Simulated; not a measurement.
# What In2O (model cell, started as cuprite) distorts into

Aim: this structure of In2O (model cell, started as cuprite) is to be tested for unstable modes, and one is followed downhill.

Program: an electronic-structure code. Level of theory: DFT PBEsol, scalar-relativistic, plane waves, PAW. Results are calculated unless marked as measured.

The structure was built from a prototype and need not be the compound's stable phase.

### Step 1. Starting point

Symmetry: Pn-3m, No. 224, cubic system. Conventional cell: a = 5.024 Å, b = 5.024 Å, c = 5.024 Å, α = 90.00°, β = 90.00°, γ = 90.00°. Nearest to O lie 4 In at 2.18 Å. Nearest to In lie 2 O at 2.18 Å. Farther neighbours and most contacts between anions are not listed.

### Step 2. Phonons on a q mesh

The cell comes from relaxations at this level that are not shown. Stability and thermal properties need the whole zone. Linear response on a 2×2×2 q mesh gives force constants as far as a supercell of that size would.

input.yaml

```yaml
crystal:
  lattice:
    - [5.0239327562, 0.0, 0.0]
    - [0.0, 5.0239327562, 0.0]
    - [0.0, 0.0, 5.0239327562]
  atoms:
    - { symbol: O, position: [0.0, 0.0, 0.0] }
    - { symbol: O, position: [0.5, 0.5, 0.5] }
    - { symbol: In, position: [0.25, 0.25, 0.25] }
    - { symbol: In, position: [0.75, 0.75, 0.25] }
    - { symbol: In, position: [0.75, 0.25, 0.75] }
    - { symbol: In, position: [0.25, 0.75, 0.75] }
kpoints:
  mp_grid: { grid: [8, 8, 8] }
hamiltonian:
  xc: pbesol
scf:
  occupations: { method: methfessel_paxton, width: 0.2 }
output:
  eigenvalues: true
phonons:
  method: dfpt
  qmesh: [2, 2, 2]
  temperatures: { t_max: 1000, t_step: 50 }
  qpath:
    path:
      - [[0.0, 0.0, 0.0], [0.0, 0.5, 0.0], [0.5, 0.5, 0.0], [0.0, 0.0, 0.0], [0.5, 0.5, 0.5], [0.0, 0.5, 0.0]]
      - [[0.5, 0.5, 0.5], [0.5, 0.5, 0.0]]
    npoints: 10
```

Launch:

```bash
$ dft run input.yaml --threads 8 --pin off --max-ram 14336MiB --backend cpu --events-out ev --progress --plain --runs-dir out
```

Numbers of over 12 decimals in the logs are rounded to 6 here.

Log:

```text
Warning: phonons: the dynamical matrix that this run interpolates holds no multipole term above the dipole-dipole one, and a site of this crystal is no centre of inversion, so its interpolated transverse optical and acoustic branches and sound speeds can stay off near Gamma, and the density of states and the thermodynamics with them. What a run solves at a wave vector of phonons.qpoints, Gamma apart, where the deck admits one, is free of this, and under fd what a larger phonons.supercell samples
Engine: dft, x86_64-unknown-linux-gnu
Pseudopotentials: kind: paw
Pseudopotential: O, paw, valence charge 6, recommended cutoff 420 eV (normal), O.paw
Pseudopotential: In, paw, valence charge 13, recommended cutoff 420 eV (normal), In.paw
Functional definition: PBEsol
  exchange = pbesol_x
  correlation = pbesol_c
Crystal: 6 atoms, lattice volume = 126.804 Å³
Basis set: ecut = 420 eV, 2517 PW (Γ), exchange–correlation on 72×72×72 points (8 copies of the dense FFT grid, shifted against one another)
Bands: 39, of which v1, the nominal top of the filled ones, is band 32 counted from 1 (31 counted from 0)
Symmetry: 48 space group operations
k-points: 35 of 512
Non-local potential: O, projectors of the file, l = 0: 2, l = 1: 2, l = 2: 1
Non-local potential: In, projectors of the file, l = 0: 2, l = 1: 2, l = 2: 2, l = 3: 2
PAW form: soft (Blöchl's): semilocal exchange-correlation on the pseudo side does not see the compensation charge
PAW frozen core: O, regenerated for the run's functional, and the local potential with it (the file was generated under x = pbe(κ = 0.804, μ = 0.219515), c = pbe(β = 0.066725))
PAW frozen core: In, regenerated for the run's functional, and the local potential with it (the file was generated under x = pbe(κ = 0.804, μ = 0.219515), c = pbe(β = 0.066725))
PAW one-centre angular grid: O, 110 points (default); XC on 64 Gauss nodes
PAW one-centre angular grid: In, 590 points (default); XC on 64 Gauss nodes
Initial density: superposition of atomic densities (neutral atoms: chi_scale 0, normalization atom), corrected by the library's trained network
Initial wavefunctions: pseudopotential atomic-orbital guess
Functional: x = pbesol(κ = 0.804, μ = 0.123457), c = pbesol(β = 0.046)
SCF iter   1: F=—  HF=-23220.107093 eV  |F-HF|=—  |Δ(HF+E_count)|=         —  Δρ=1.05e-2  dr2=1.05e-1  ethr=1.77e-3  ⟨swp⟩=7.0  Hψ=5558  notcnv=0
preconditioner: auto → Kerker (q_TF=auto, 2.434 Å⁻¹)  [metal: Δε(μ)=0.031 eV  Ē_g=14.279 eV  σ=0.200 eV  W_gap=0.13  n_scr=26 (ndim 8)  ℏωp=26.4 eV  f_vac=0.000  D(μ)=2.59/eV (n_scr^D=18)]
SCF iter   2: F=—  HF=-23220.084540 eV  |F-HF|=—  |Δ(HF+E_count)|=   2.26e-2  S|Δr|=    0.00e0  Δρ=4.43e-3  dr2=1.99e-2  ethr=1.64e-4  ⟨swp⟩=2.0  Hψ=2751  notcnv=0
SCF iter   3: F=—  HF=-23220.081403 eV  |F-HF|=—  |Δ(HF+E_count)|=   3.14e-3  S|Δr|=    0.00e0  Δρ=1.16e-3  dr2=1.60e-3  ethr=3.11e-5  ⟨swp⟩=3.0  Hψ=2514  notcnv=0
SCF iter   4: F=—  HF=-23220.081311 eV  |F-HF|=—  |Δ(HF+E_count)|=   9.22e-5  S|Δr|=    0.00e0  Δρ=1.69e-4  dr2=3.99e-5  ethr=2.49e-6  ⟨swp⟩=1.2  Hψ=1497  notcnv=0
SCF iter   5: F=—  HF=-23220.081315 eV  |F-HF|=—  |Δ(HF+E_count)|=   4.47e-6  S|Δr|=    0.00e0  Δρ=3.74e-5  dr2=1.62e-6  ethr=6.24e-8  ⟨swp⟩=2.1  Hψ=2446  notcnv=0
SCF iter   6: F=—  HF=-23220.081315 eV  |F-HF|=—  |Δ(HF+E_count)|=   1.66e-7  S|Δr|=    0.00e0  Δρ=9.71e-6  dr2=1.73e-7  ethr=2.53e-9  ⟨swp⟩=2.5  Hψ=2437  notcnv=0
SCF iter   7: F=—  HF=-23220.081315 eV  |F-HF|=—  |Δ(HF+E_count)|=   3.94e-8  S|Δr|=    0.00e0  Δρ=2.79e-6  dr2=1.17e-8  ethr=2.70e-10  ⟨swp⟩=2.5  Hψ=2160  notcnv=0
SCF iter   8: F=—  HF=-23220.081315 eV  |F-HF|=—  |Δ(HF+E_count)|=  8.73e-10  S|Δr|=    0.00e0  Δρ=7.53e-7  dr2=9.22e-10  ethr=1.83e-11  ⟨swp⟩=2.3  Hψ=2345  notcnv=0
SCF iter   9: F=—  HF=-23220.081315 eV  |F-HF|=—  |Δ(HF+E_count)|=  1.42e-10  S|Δr|=    0.00e0  Δρ=1.36e-7  dr2=3.12e-11  ethr=1.44e-12  ⟨swp⟩=2.1  Hψ=2338  notcnv=0
SCF iter  10: F=-23220.081315 eV  HF=-23220.081315 eV  |F-HF|=3.64e-12  |Δ(HF+E_count)|=  3.64e-12  S|Δr|=    0.00e0  Δρ=3.52e-8  dr2=2.80e-12  ethr=1.00e-12  ⟨swp⟩=9.7  Hψ=6128  notcnv=0
SCF 1 converged in 10 iterations: F = -23220.081315 eV  dr2 = 2.80e-12
  greatest PAW one-centre occupation: 0.986 electrons in one spin orbital (limit 2), on the In atom at site 2 (counted from 0), in its partial waves of l = 2
Initial density: read from a saved state, or passed on in memory by an earlier SCF of this step, an earlier step, the calling program or the single point that the run made first
iter 1 solved again at ethr=1.68e-8 eV; its pass at ethr=3.10e-3 eV (dr2=1.07e-5 eV) is discarded
SCF iter   1: F=—  HF=-23220.081312 eV  |F-HF|=—  |Δ(HF+E_count)|=         —  Δρ=2.28e-7  dr2=3.72e-11  ethr=1.68e-8  ⟨swp⟩=3.5  Hψ=9546  notcnv=0
eigensolver tolerance schedule: the retry pair's looser diagonalisation over-reported the residual by 288201.45 of it (diagonalisation noise at an unbounded share of the residual, at the tolerance the schedule requests for it); recorded, not acted on — ethr = c·dr2/N_el stays at c = 1.0e-1
preconditioner: auto → Kerker (q_TF=auto, 2.434 Å⁻¹)  [metal: Δε(μ)=0.078 eV  Ē_g=14.386 eV  σ=0.200 eV  W_gap=0.32  n_scr=26 (ndim 8)  ℏωp=26.4 eV  f_vac=0.000  D(μ)=2.52/eV (n_scr^D=18)]
SCF iter   2: F=—  HF=-23220.081315 eV  |F-HF|=—  |Δ(HF+E_count)|=   3.46e-6  S|Δr|=    0.00e0  Δρ=1.49e-7  dr2=2.04e-11  ethr=1.00e-12  ⟨swp⟩=3.1  Hψ=3440  notcnv=0
SCF iter   3: F=-23220.081315 eV  HF=-23220.081315 eV  |F-HF|=1.09e-11  |Δ(HF+E_count)|=    0.00e0  S|Δr|=    0.00e0  Δρ=9.40e-8  dr2=8.66e-12  ethr=1.00e-12  ⟨swp⟩=4.1  Hψ=3981  notcnv=0
SCF 2 converged in 3 iterations: F = -23220.081315 eV  dr2 = 8.66e-12
phonons: the bands overlap, so this run is a metal and interpolates without the dipole-dipole term. If the crystal is really an insulator or semiconductor, its LO-TO splitting is missing
NSCF: frozen V_eff on 35 k-points
NSCF: frozen V_eff on 150 k-points
DFPT response loops at q = (0, 0, 0) (fractional): preconditioner auto → Kerker (q_TF=auto, 2.434 Å⁻¹) (partly filled bands, converged f_vac=0.000); β = 1.00, the filter's whole step (`scf.mixing.beta` (0.50) is not read by the response loops under this deck's `scf.mixing.preconditioner`; to damp them name `kerker` or `kerker_dos`, under which they read `scf.mixing.beta`, and type it under 1.00, their step now; both keys bind the ground state too); Broyden in place of MSR1
NSCF: frozen V_eff on 520 k-points
DFPT response loops at q = (0, 0, -0.5) (fractional): mixed as the last ones told, above
NSCF: frozen V_eff on 520 k-points
DFPT response loops at q = (0, -0.5, -0.5) (fractional): mixed as the last ones told, above
NSCF: frozen V_eff on 300 k-points
DFPT response loops at q = (-0.5, -0.5, -0.5) (fractional): mixed as the last ones told, above
SCF converged after 10 iterations
Stability not checked: this state was not tested for a lower state beside it, because cold or Methfessel-Paxton smearing, or corrected tetrahedra, fill the levels in a way that the test cannot read (fill_not_monotonic; see scf.lower_state_search)
Free energy (F): -23220.081315 eV
Harris-Foulkes:  -23220.081315 eV  (|F-HF|=3.64e-12)
Internal energy: -23220.089060 eV  (E = F + TS)
E sigma→0 (E₀):  -23220.083252 eV
Entropy (-TS):   0.007744 eV (1.291 meV/atom)
Fermi energy:    8.846321 eV
--- Per-component energies (eV) ---
  E_band       = -163.598250
  E_kinetic    = 1318.491186
  E_local      = -5409.655601  (includes V_loc(G=0)·N_el)
  E_nonlocal   = 1574.548197
  E_hartree    = 2109.865780
  E_xc         = -995.265216
  E_vxc        = -580.900799  (∫ρ·V_xc dr)
  E_paw        = -16643.297020  (= ΣΔE_a)
  E_vpaw       = -1285.817587  (= ΣTr[D̂ρ^β])
  E_aug_tail   = 0.004834  (compensation charges beyond the density's cutoff)
  E_ewald      = -5175.795405
  E_core_change = 1.014186  (= ΣΔE_core)
  E_smearing   = 0.007744  (= −TS)
  E_closure    = -0.000000  (closes the sum)
  Σ components = -23220.081315   (vs F -23220.081315, Δ=0.00e0)
--- Band table (eV; the first three rows and the last of 35) ---
  k-point 0: bands = [... 28 lower, 3.9810, 7.0398, 7.0398, 10.2000, 10.2000, 10.2000, 12.3530, 12.3530, ... 3 higher]
  k-point 1: bands = [... 28 lower, 4.2981, 7.1549, 7.2714, 10.0001, 10.1113, 10.1113, 11.7973, 12.2075, ... 3 higher]
  k-point 2: bands = [... 28 lower, 4.9540, 7.4958, 7.5365, 9.9080, 9.9080, 9.9297, 10.7599, 11.9247, ... 3 higher]
  k-point 34: bands = [... 28 lower, 8.0979, 8.1364, 8.1364, 8.1364, 8.5423, 8.5423, 8.5423, 10.9316, ... 3 higher]
--- Phonons (Γ-DFPT): 2 representative perturbations + reference (Σ response iterations 7) ---
  ASR residual: 1.409e-5 → 0.000e0 eV/Å²; symmetrization residual: 3.128e-6 eV/Å²
  ASR residual per site (eV/Å²): 1.41e-5 1.41e-5 4.28e-6 4.28e-6 4.28e-6 4.28e-6
  Γ frequencies (cm⁻¹): -86.65 -86.65 -86.65 -80.65 -80.65 -80.65 -79.78 -79.78 0.00 0.00 0.00 179.08 179.08 179.08 215.06 314.06 314.06 314.06
--- Phonons (arbitrary-q DFPT): 4 irreducible q on the 2×2×2 mesh ---
  q = [0.0000, 0.0000, 0.0000] (star 1, of the zone-centre solve; hermiticity 1.27e-6, symmetrization 1.03e-12): -86.65 -86.65 -86.65 -80.65 -80.65 -80.65 -79.78 -79.78 -0.00 -0.00 0.00 179.08 179.08 179.08 215.06 314.06 314.06 314.06
  q = [0.0000, 0.0000, -0.5000] (star 3, 4 solved perturbations in 610 linear systems a pass and spin channel, the states on 260 of 512 k-point pairs; hermiticity 1.16e-6, symmetrization 2.01e-12): -208.70 -208.70 -91.73 -91.73 -80.63 -80.63 -60.82 -60.82 -40.59 -40.59 -32.16 -32.16 117.75 117.75 243.43 243.43 330.01 330.01
  q = [0.0000, -0.5000, -0.5000] (star 3, 4 solved perturbations in 610 linear systems a pass and spin channel, the states on 260 of 512 k-point pairs; hermiticity 1.50e-6, symmetrization 8.38e-13): -152.35 -152.35 -135.16 -135.16 -78.60 -78.60 -67.33 -67.33 41.00 41.00 53.74 53.74 54.80 54.80 218.48 218.48 346.01 346.01
  q = [-0.5000, -0.5000, -0.5000] (star 1, 2 solved perturbations in 225 linear systems a pass and spin channel, the states on 150 of 512 k-point pairs; hermiticity 9.41e-7, symmetrization 3.57e-12): -92.96 -92.96 -92.96 -82.87 -82.87 -82.87 -42.99 -42.99 61.33 61.33 61.33 175.89 175.89 175.89 222.17 347.50 347.50 347.50
  sum rule: each row above includes the acoustic sum rule's correction from the zone centre's row sums; it moved no ω² by more than (0.49 cm⁻¹)²
  mesh force constants: q→R imaginary residual 2.68e-17; ASR residual 1.409e-5 → 0.000e0 eV/Å²; symmetrization residual 7.994e-15 eV/Å²
  interpolated dispersion: 62 rows × 18 modes
  density of states and harmonic sums: on the 12×12×12 q-mesh, interpolated from the force constants of a 2×2×2 supercell (no non-analytic term)
  largest difference from the sums on the solved wave vectors: F 1.57e-1 eV, S 1.86e-4 and C_V 4.14e-5 eV/K
  zero-point energy: 0.091846 eV/cell   skipped modes (ω ≤ 0): 800, of them read as no rigid motion or as one in doubt: 797 (9.542e0 modes/cell left out, lowest -208.70 cm⁻¹)   left out of the sums: 5.30e-1 of the cell's modes: C_V's classical limit lies that fraction below 3 k_B per atom; for a crystal, a wire or a layer, F and S can be off by more, and a phonons.interpolated_qmesh denser along its periods is the remedy for the sampling
```

Wall time 2.2 min (8 threads of Intel Xeon Platinum 8488C (Sapphire Rapids), shared host); peak memory 3.5 GiB.

The column dr2 measures how far the density is from self-consistency, as an energy; F and HF (Harris–Foulkes) agree once it is small.

This step gave:

| Quantity | Value |
| --- | --- |
| volume per atom | 21.13 Å³ |
| gap on the k-mesh | 0 eV |
| sum-rule residual before enforcement | 1.41e-5 eV/Å² |
| lowest frequency on the path | -208.7 cm⁻¹ |
| point group | m-3m |
| highest frequency on the path or at a solved wavevector | 348.1 cm⁻¹ |
| highest optical mode at the zone centre (no LO-TO term) | 314.1 cm⁻¹ |
| lowest optical zone-centre mode | -86.65 cm⁻¹ |
| lowest mode on the q mesh (acoustic modes at Γ apart) | -208.7 cm⁻¹ |

Frequencies (cm⁻¹) solved at each irreducible wavevector; negative means imaginary. Frequencies by wavevector, by row:

```csv
q in reciprocal lattice units,star,mode 1,mode 2,mode 3,mode 4,mode 16,mode 17,mode 18
0 0 0,1,-86.7,-86.7,-86.7,-80.7,314.1,314.1,314.1
0 0 -0.5,3,-208.7,-208.7,-91.7,-91.7,243.4,330,330
0 -0.5 -0.5,3,-152.3,-152.3,-135.2,-135.2,218.5,346,346
-0.5 -0.5 -0.5,1,-93,-93,-93,-82.9,347.5,347.5,347.5
```

Interpolated from a 2×2×2 q mesh. Phonon branches along the path, in cm⁻¹:

| point | branch 1 | branch 2 | branch 3 | branch 4 | branch 15 | branch 16 | branch 17 | branch 18 |
| --- | --- | --- | --- | --- | --- | --- | --- | --- |
| Γ | -87 | -87 | -87 | -81 | 215 | 314 | 314 | 314 |
| halfway | -136 | -136 | -87 | -87 | 218 | 290 | 327 | 327 |
| X | -209 | -209 | -92 | -92 | 243 | 243 | 330 | 330 |
| halfway | -194 | -194 | -100 | -100 | 234 | 234 | 336 | 336 |
| M | -152 | -152 | -135 | -135 | 218 | 218 | 346 | 346 |
| halfway | -176 | -131 | -106 | -88 | 211 | 288 | 320 | 336 |
| Γ | -87 | -87 | -87 | -81 | 215 | 314 | 314 | 314 |
| halfway | -149 | -119 | -119 | -88 | 210 | 313 | 324 | 324 |
| R | -93 | -93 | -93 | -83 | 222 | 348 | 348 | 348 |
| halfway | -160 | -136 | -106 | -102 | 218 | 290 | 327 | 344 |
| X | -209 | -209 | -92 | -92 | 243 | 243 | 330 | 330 |
| jump to R | -93 | -93 | -93 | -83 | 222 | 348 | 348 | 348 |
| halfway | -113 | -113 | -105 | -81 | 217 | 292 | 348 | 348 |
| M | -152 | -152 | -135 | -135 | 218 | 218 | 346 | 346 |

Symmetry leaves 4 wavevectors to solve. The lowest mode among them, the acoustic zeros apart, lies at q = (0, 0, -0.5) and is imaginary, 208.7i cm⁻¹, so the energy falls along it.

### Step 3. The mode frozen in, largest atomic shift 0 Å

The mode followed lies at q = (0, -0.5, -0.5) with frequency 152.4i cm⁻¹ and is 2-fold degenerate, one of the unstable modes though not the softest. At small amplitude the distorted cell has space group no. 16 by a symmetry search on the positions. The undistorted cell that holds it gives the zero of energy on the same k mesh.

System of this step: In2O (model cell, started as cuprite). Symmetry: Pn-3m, No. 224, cubic system. Conventional cell: a = 5.024 Å, b = 5.024 Å, c = 5.024 Å, α = 90.00°, β = 90.00°, γ = 90.00°. Nearest to O lie 4 In at 2.18 Å. Nearest to In lie 2 O at 2.18 Å. Farther neighbours and most contacts between anions are not listed.

input.yaml

```yaml
crystal:
  lattice:
    - [-5.0239327562, 0.0, 0.0]
    - [0.0, -5.0239327562, -5.0239327562]
    - [0.0, -5.0239327562, 5.0239327562]
  atoms:
    - { symbol: O, position: [0.0, 1.0, 0.0] }
    - { symbol: O, position: [0.0, 0.5, 0.5] }
    - { symbol: O, position: [0.5, 0.0, 0.5] }
    - { symbol: O, position: [0.5, 0.5, 0.0] }
    - { symbol: In, position: [0.75, 0.25, 0.5] }
    - { symbol: In, position: [0.75, 0.75, 0.0] }
    - { symbol: In, position: [0.25, 0.0, 0.25] }
    - { symbol: In, position: [0.25, 0.5, 0.75] }
    - { symbol: In, position: [0.25, 0.0, 0.75] }
    - { symbol: In, position: [0.25, 0.5, 0.25] }
    - { symbol: In, position: [0.75, 0.75, 0.5] }
    - { symbol: In, position: [0.75, 0.25, 0.0] }
kpoints:
  mp_grid: { grid: [8, 6, 6] }
hamiltonian:
  xc: pbesol
scf:
  occupations: { method: methfessel_paxton, width: 0.2 }
output:
  forces: true
  stress: true
  eigenvalues: true
```

Log:

```text
[...]
Crystal: 12 atoms, lattice volume = 253.607 Å³
Basis set: ecut = 420 eV, 4981 PW (Γ), exchange–correlation on 72×96×96 points (8 copies of the dense FFT grid, shifted against one another)
Bands: 77, of which v1, the nominal top of the filled ones, is band 64 counted from 1 (63 counted from 0)
Symmetry: 32 space group operations
[...]
k-points: 50 of 288
[...]
k-point 0: bands = [... 60 lower, 7.0401, 8.4656, 8.4656, 9.8342, 9.8342, 10.2016, 10.2024, 10.2024, ... 9 higher]
  k-point 1: bands = [... 60 lower, 7.2310, 8.4314, 8.4827, 9.8818, 9.9007, 9.9193, 10.1118, 10.2296, ... 9 higher]
  k-point 2: bands = [... 60 lower, 7.6535, 8.3093, 8.6789, 9.3596, 9.7778, 9.9807, 10.0136, 10.1449, ... 9 higher]
  k-point 49: bands = [... 60 lower, 8.4646, 8.4646, 8.4646, 8.4646, 9.8335, 9.8335, 9.8335, 9.8335, ... 9 higher]
[key lines of the parts left out:]
SCF converged after 7 iterations
Free energy (F): -46440.159654 eV
Fermi energy:    8.855789 eV
P = ⅓ Tr σ = 0.0113 GPa (0.113 kbar)
```

Elapsed: 4.6 s, on 8 threads; peak memory 1.6 GiB; 34 s of CPU time.

This step gave:

* pressure: 0.01130 GPa
* energy from the undistorted cell: 0 meV/atom

The run ends at a pressure of 0.01 GPa.

### Step 4. The mode frozen in, largest atomic shift 0.14 Å

The atoms are moved along the unstable eigenvector, the largest shift by 0.14 Å, with the cell fixed.

input.yaml

```yaml
crystal:
  lattice:
    - [-5.0239327562, 0.0, 0.0]
    - [0.0, -5.0239327562, -5.0239327562]
    - [0.0, -5.0239327562, 5.0239327562]
  atoms:
    - { symbol: O, position: [0.0, 0.9805832435, -0.0033561412] }
    - { symbol: O, position: [0.0, 0.5194167565, 0.5033561412] }
    - { symbol: O, position: [0.5, -0.0194167565, 0.5033561412] }
    - { symbol: O, position: [0.5, 0.5194167565, -0.0033561412] }
    - { symbol: In, position: [0.75, 0.25, 0.4992026747] }
    - { symbol: In, position: [0.75, 0.75, 0.0007973253] }
    - { symbol: In, position: [0.25, 0.0046128785, 0.25] }
    - { symbol: In, position: [0.25, 0.4953871215, 0.75] }
    - { symbol: In, position: [0.25, 0.0046128785, 0.75] }
    - { symbol: In, position: [0.25, 0.4953871215, 0.25] }
    - { symbol: In, position: [0.75, 0.75, 0.4992026747] }
    - { symbol: In, position: [0.75, 0.25, 0.0007973253] }
kpoints:
  mp_grid: { grid: [8, 6, 6] }
hamiltonian:
  xc: pbesol
scf:
  occupations: { method: methfessel_paxton, width: 0.2 }
output:
  forces: true
  stress: true
  eigenvalues: true
  write_density: true
  write_potential: true
  elf: true
  volumetric_format: npy
```

Log:

```text
[...]
Crystal: 12 atoms, lattice volume = 253.607 Å³
Basis set: ecut = 420 eV, 4981 PW (Γ), exchange–correlation on 72×96×96 points (8 copies of the dense FFT grid, shifted against one another)
Bands: 77, of which v1, the nominal top of the filled ones, is band 64 counted from 1 (63 counted from 0)
Symmetry: 4 space group operations
[...]
k-points: 80 of 288 (time reversal used)
[...]
k-point 0: bands = [... 60 lower, 7.0588, 8.3825, 8.5452, 9.5708, 9.8442, 10.1041, 10.1870, 10.5562, ... 9 higher]
  k-point 1: bands = [... 60 lower, 7.1866, 8.3593, 8.5304, 9.5733, 9.8178, 9.8925, 10.2638, 10.5000, ... 9 higher]
  k-point 2: bands = [... 60 lower, 7.6573, 8.2762, 8.6333, 9.3080, 9.4881, 9.9769, 10.0084, 10.3155, ... 9 higher]
  k-point 79: bands = [... 60 lower, 8.2248, 8.3237, 8.5048, 8.5334, 9.8868, 9.9133, 9.9244, 9.9759, ... 9 higher]
[key lines of the parts left out:]
SCF converged after 8 iterations
Free energy (F): -46440.205215 eV
Fermi energy:    8.923097 eV
P = ⅓ Tr σ = 0.6424 GPa (6.424 kbar)
```

The job ended after 15 s (8 threads; peak memory 1.9 GiB).

Numbers from this step:

```yaml
pressure: 0.6424 GPa
energy_from_the_undistorted_cell: -3.536 meV/atom
```

The energy, extrapolated to zero smearing, is -3.54 meV/atom against the undistorted cell.

The run ends at a pressure of 0.64 GPa, with forces up to 0.33 eV/Å.

(Part 1 of 2 ends here.)

[Logs are printed without paths, hosts, clocks, repeated set-up lines and the standing remarks that a program may print on its own settings, such as how far it seeks lower states.]

[Hosts, paths, dates, database ids (printed as entryN), source tags and the programs' standing remarks are cut or masked in the printed files.]
